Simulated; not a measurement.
In doubt: masses and optical values from hybrid runs of this build are listed as unsure (in some of the runs), which bears on the screening that GW takes from such a start.

Consider Zr2CO2 (MXene monolayer).

The cell holds 5 atoms: 1 C, 2 Zr and 2 O. Its edges and angles: a = 3.307 Å, b = 3.307 Å, c = 32.500 Å, α = 90.0°, β = 90.0°, γ = 120.0°. It derives from C1O2Zr2. Vacuum lies along c.

```
C Zr O
1.0
     3.30746    0.00000    0.00000
    -1.65373    2.86434    0.00000
     0.00000    0.00000   32.50000
C Zr O
1 2 2
Direct
  0.00000 0.00000 0.50000
  0.33333 0.66667 0.54302
  0.66667 0.33333 0.45698
  0.66667 0.33333 0.57128
  0.33333 0.66667 0.42872
```

The structure was relaxed with PBE. The runs that relaxed it are not among those shown.

Gaps computed with an electronic-structure code without a self-energy: HSE06 1.68 eV, r2SCAN 1.24 eV and PBE0 2.36 eV.

Estimate the G0W0@HSE06 gap with 9×9×1 mesh, 211 empty bands, screening to 45 eV, PAW set soft_1 files.

About 2.15 eV: on its mesh the run moves the gap from 1.71 eV by +0.47 eV, and the mesh misses the edges by 0.02 eV. Among the scalar-relativistic levels given, PBE0 is nearest (+0.21 eV). Bands and cutoff are finite, so the gap is not at the basis limit. The miss can reach some tenths of an eV and take either sign; the mesh is an error of its own. The mesh in the plane is coarse for a sheet; gap and any exciton binding can still move on denser ones. The many-body steps are scalar-relativistic: spin-orbit coupling is not in them.

Wall times in the study that this comes from, which may hold more runs than are used here (Zr2CO2, 5 atoms), all on 1 × NVIDIA H100 80GB HBM3 (shared by up to 6 runs) with 3 threads of AMD EPYC 7R13 (Zen 3), shared host:

| run | level | k-mesh | cutoff | empty bands | screening cutoff | frequencies | runs | wall time |
| --- | --- | --- | --- | --- | --- | --- | --- | --- |
| cell relaxation | PBE | 9×9×1 | 420 eV | – | – | – | 1 | 19 s |
| SCF and bands | PBE | 6×6×1 | 420 eV | – | – | – | 1 | 5.4 s |
| G0W0 | PBE | 3×3×1 to 12×12×1 | 420 eV | 74 to 834 | 22.5 eV to 112.5 eV | contour deformation; plasmon pole | 9 | 5.8 s to 3 min each |
| SCF and bands | HSE06 | 6×6×1 | 420 eV | – | – | – | 1 | 32 s |
| SCF and bands | PBE, spin-orbit | 9×9×1 | 420 eV | – | – | – | 1 | 14 s |
| SCF and bands | r2SCAN | 9×9×1 | 500 eV | – | – | – | 1 | 9.6 s |
| G0W0 | HSE06 | 9×9×1 | 420 eV | 211 | 45 eV | contour deformation | 1 | 2 min |
| G0W0 (altered settings) | PBE | 6×6×1 | 420 eV | 133 | 45 eV | contour deformation | 1 | 14 s |
| SCF and optical response | PBE | 18×18×1 | 420 eV | – | – | – | 1 | 63 s |
| SCF and bands | PBE0 | 6×6×1 | 420 eV | – | – | – | 1 | 41 s |

[Paths, hosts, dates, memory and timing lines, banners, echoed tables and standing remarks are left out of the program output.]

[Logs are printed without paths, hosts, clocks, repeated set-up lines and the standing remarks that a program may print on its own settings, such as how far it seeks lower states.]

[Runs of the session that timed out or met a known fault of the program may be left out.]

[Cells called generated may have been cut or substituted from an entry of the Crystallography Open Database or the Materials Project.]

[Hosts, paths, dates, database ids (printed as entryN), source tags and the programs' standing remarks are cut or masked in the printed files.]
